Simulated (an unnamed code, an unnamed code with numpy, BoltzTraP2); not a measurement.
## SiSnC2 (invented, CuAu-ordered zincblende type): Seebeck coefficient, 300 K against p-type doping, fitted and tested on a withheld row

System: SiSnC2 (invented, CuAu-ordered zincblende type), 1 Si, 1 Sn and 2 C in the cell, space group P-4m2. Cell as run: a = 3.327, b = 3.327, c = 4.762 Å, angles 90.0, 90.0, 90.0°, 4 atoms. From the study “SiSnC2 (invented, CuAu-ordered zincblende type): band edges, effective masses and transport”.

Method: DFT PBE, scalar-relativistic, plane waves, PAW (unnamed code). Settings shared by all rows: cutoff 420 eV. Semilocal functionals usually give gaps that are too small, and light masses that are too light along with them. Spin–orbit coupling is left out, which can shift and split bands of the heavier elements. The structure was built on a prototype and is not known to exist; its stability against other structures was not tested.

Boltzmann transport in rigid bands with a constant relaxation time, without phonon drag. Mean of the diagonal.

The table, with one value held back:

```
p-type doping (cm⁻³)  Seebeck coefficient, 300 K (μV/K)
            1.000e17                              730.7
            1.000e18                              532.4
            3.000e18                              438.0
            1.000e19                              335.2
            3.000e19                                  ?
            1.000e20                              150.0
            3.000e20                               81.7
            1.000e21                               38.3
```

Fit the rows given and predict the Seebeck coefficient, 300 K at p-type doping = 3.000e19 cm⁻³.

**Law.** For a non-degenerate semiconductor the Seebeck coefficient moves by (k/e) ln 10 = 198 μV/K for each decade of carriers, a straight line in log10 n. Only rows with |S| over 200 μV/K (a picked bound, near the onset of degeneracy) and past any maximum of |S| are used. In symbols, S = c0 + c1 log10 n, with Seebeck coefficient, 300 K in μV/K.

**Fit.** Least squares on 4 rows: the means are 18.1193 for log10 n and 509.075 for the value; the sums about the means are Sxx = 2.17065 and Sxy = -429.403. So c1 = Sxy/Sxx = -197.823 and c0 = 509.075 − c1 × 18.1193 = 4093.47.

| p-type doping (cm⁻³) | log10 n | computed | fit | computed − fit |
| --- | --- | --- | --- | --- |
| 1.000e17 | 17 | 730.7 | 730.48 | 0.22 |
| 1.000e18 | 18 | 532.4 | 532.66 | -0.26 |
| 3.000e18 | 18.477 | 438.0 | 438.29 | -0.29 |
| 1.000e19 | 19 | 335.2 | 334.83 | 0.37 |

The slope is -198 μV/K a decade, 100 % of the non-degenerate 198.

**Prediction.** At p-type doping = 3.000e19 cm⁻³, log10 n = 19.477, so the law predicts 240.47 μV/K. The computed value is 243.4 μV/K, 2.93 above the prediction (1.2 % of it). The row lies beyond the fitted rows, so this is an extrapolation. The miss is 10 times the rms residual of the fit, 0.29.

Measured cost of this study's runs, whether or not they are used above (unnamed code, PBE, SiSnC2, 4 atoms, cutoff 420 eV), all on 2 threads of Arm Neoverse V2, shared host:

| run | k-mesh | dense mesh | runs | wall time |
| --- | --- | --- | --- | --- |
| SCF | 6×6×4 | – | 1 | 1.2 s |
| cell relaxation | 6×6×4 | – | 1 | 6.5 s |
| cell relaxation | 8×8×6 | – | 2 | 9.7 to 11 s each |
| SCF | 8×8×6 | – | 1 | 2.2 s |
| SCF, dense-mesh levels and bands, from a saved state | 8×8×6 | 18×18×12 | 1 | 17 s |
| SCF and states at listed k-points, from a saved state | 8×8×6 | – | 3 | 3.7 to 10 s each |

[Launcher and loader lines and one remark on files are left out of these logs.]

[Logs are printed without paths, hosts, clocks, repeated set-up lines and the standing remarks that a program may print on its own settings, such as how far it seeks lower states.]

[Hosts, paths, dates, database ids (printed as entryN), source tags and the programs' standing remarks are cut or masked in the printed files.]
